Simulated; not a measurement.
Related calculations, starting from GaN (honeycomb monolayer).

The cell holds 2 atoms: 1 Ga and 1 N. Cell: a = 3.212 Å, b = 3.212 Å, c = 23.200 Å, α = 90.0°, β = 90.0°, γ = 120.0°. Vacuum lies along c.

```xyz
2
Lattice="3.2122 0.0000 0.0000 -1.6061 2.7818 0.0000 0.0000 0.0000 23.2000" Properties=species:S:1:pos:R:3
Ga    0.0000    1.8545   11.6000
N     1.6061    0.9273   11.6000
```

The structure was relaxed with PBE. The runs that relaxed it are not among those shown.

G0W0 on PBE, 9×9×1 mesh, PAW set soft_1 files, bands and screening cutoff raised together. Program: an electronic-structure code.

```tsv
run	1000 / bands	G0W0 gap (eV)
1006 bands, 165 eV	0.994	4.298
552 bands, 110 eV	1.812	4.248
98 bands, 33 eV	10.2	4.027
```

Q: Fit the values against 1000 / bands by a straight line and predict the withheld run, 261 bands, 66 eV (1000 / bands = 3.831). How good is the prediction?

Least squares: the means are x = 4.337 and y = 4.191 eV; Σ(x − x̄)(y − ȳ) = -1.462 and Σ(x − x̄)² = 51.98, so the slope is -0.02813.

G0W0: 4.313 −0.0281 x eV, with an r.m.s. residual of 0.011 eV. It predicts 4.205 eV; the run gave 4.132 eV, a miss of −0.073 eV, 27 % of the range of the series. The form is too simple for this series.

With all rows in place the slope between neighbours lies between -0.06127 and -0.01634, so the series is no line and its intercept is not to be trusted; the two rows nearest to it give 4.359 eV.

Limits: not at the basis limit; coarse mesh for a sheet; no spin-orbit coupling.

[Paths, hosts, dates, memory and timing lines, banners, echoed tables and standing remarks are left out of the program output.]

Wall times in the study that this comes from, which may hold more runs than are used here (G0W0, PBE, GaN, 2 atoms, k-mesh 9×9×1, cutoff 420 eV, contour deformation), all on 1 × NVIDIA H100 80GB HBM3 (shared by up to 6 runs) with 3 threads of AMD EPYC 7R13 (Zen 3), shared host:

| empty bands | screening cutoff | wall time |
| --- | --- | --- |
| 543 | 110 eV | 31 s |
| 252 | 66 eV | 21 s |
| 89 | 33 eV | 16 s |
| 997 | 165 eV | 2.1 min |

[Logs are printed without paths, hosts, clocks, repeated set-up lines and the standing remarks that a program may print on its own settings, such as how far it seeks lower states.]

[Runs of the session that timed out or met a known fault of the program may be left out.]

[Cells called generated may have been cut or substituted from an entry of the Crystallography Open Database or the Materials Project.]

[Hosts, paths, dates, database ids (printed as entryN), source tags and the programs' standing remarks are cut or masked in the printed files.]
